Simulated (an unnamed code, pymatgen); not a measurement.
## Indexing a powder pattern

Radiation: Mo Kα1 X-rays, λ = 0.7093 Å. One phase. Its formula is K3Al.

Simulated with pymatgen: kinematic powder X-ray diffraction, neutral independent atoms without anomalous dispersion, Lorentz-polarisation factor of an unpolarised beam without monochromator; isotropic B of 0.9 Å² (K) and 0.98 Å² (Al). Listed are lines of intensity 1 or more between 0° and 40°.

2θ in degrees (relative intensity): 7.774 (1.9), 8.979 (1.0), 12.711 (100), 14.917 (1.1), 18.013 (18), 22.108 (36), 25.582 (11), 28.662 (14), 31.466 (3.3), 34.061 (14), 36.492 (1.3), 38.792 (6.1)

Find the lattice, the cell and the symmetry.

Take 1/d² = (2 sin θ/λ)² for each line. The values are whole multiples N of one number, 0.012178 Å⁻², so the metric is cubic with N = h² + k² + l².

| 2θ (°) | 1/d² (Å⁻²) | N | hkl | a = d√N (Å) |
| --- | --- | --- | --- | --- |
| 7.774 | 0.03654 | 3 | 111 | 9.0615 |
| 8.979 | 0.04871 | 4 | 200 | 9.0615 |
| 12.711 | 0.09743 | 8 | 220 | 9.0617 |
| 14.917 | 0.13397 | 11 | 311 | 9.0614 |
| 18.013 | 0.19484 | 16 | 400 | 9.0618 |
| 22.108 | 0.29228 | 24 | 422 | 9.0616 |
| 25.582 | 0.38971 | 32 | 440 | 9.0616 |
| 28.662 | 0.48712 | 40 | 620 | 9.0618 |
| 31.466 | 0.58457 | 48 | 444 | 9.0616 |
| 34.061 | 0.68200 | 56 | 642 | 9.0616 |
| 36.492 | 0.77940 | 64 | 800 | 9.0617 |
| 38.792 | 0.87685 | 72 | 822, 660 | 9.0616 |

Cell: a = 9.0616 Å; volume 744.1 Å³.

All indices obey h, k, l all odd or all even, so the lattice is face-centred (F). The space group sets no further condition on zones or rows. Absences alone leave F23, Fm-3, F432, F-43m and Fm-3m; intensities must choose among them.

In the model, 4 formula units of K3Al fill the cell, 46.5 Å³ a site, density 1.29 g/cm³.

The pattern was computed from this structure, K₃Al, Fm-3m (no. 225):

| site | atom | x | y | z |
| --- | --- | --- | --- | --- |
| 4b | K | 1/2 | 0 | 0 |
| 8c | K | 1/4 | 1/4 | 3/4 |
| 4a | Al | 0 | 0 | 0 |

The structure is made up (other elements in a known structure type) and was relaxed with DFT (PBE) in that symmetry; it need not be stable.

Run times and hardware (K3Al), all on 4 threads of AMD EPYC 9B45 (Zen 5), shared host:

| program | run | level | atoms | k-mesh | cutoff | wall time |
| --- | --- | --- | --- | --- | --- | --- |
| pymatgen | X-ray powder pattern | – | – | – | – | 1 s |
| unnamed code | cell relaxation | PBE | 4 | 5×5×5 | 420 eV | 0.98 s |

[A formula made up here can match a known compound.]
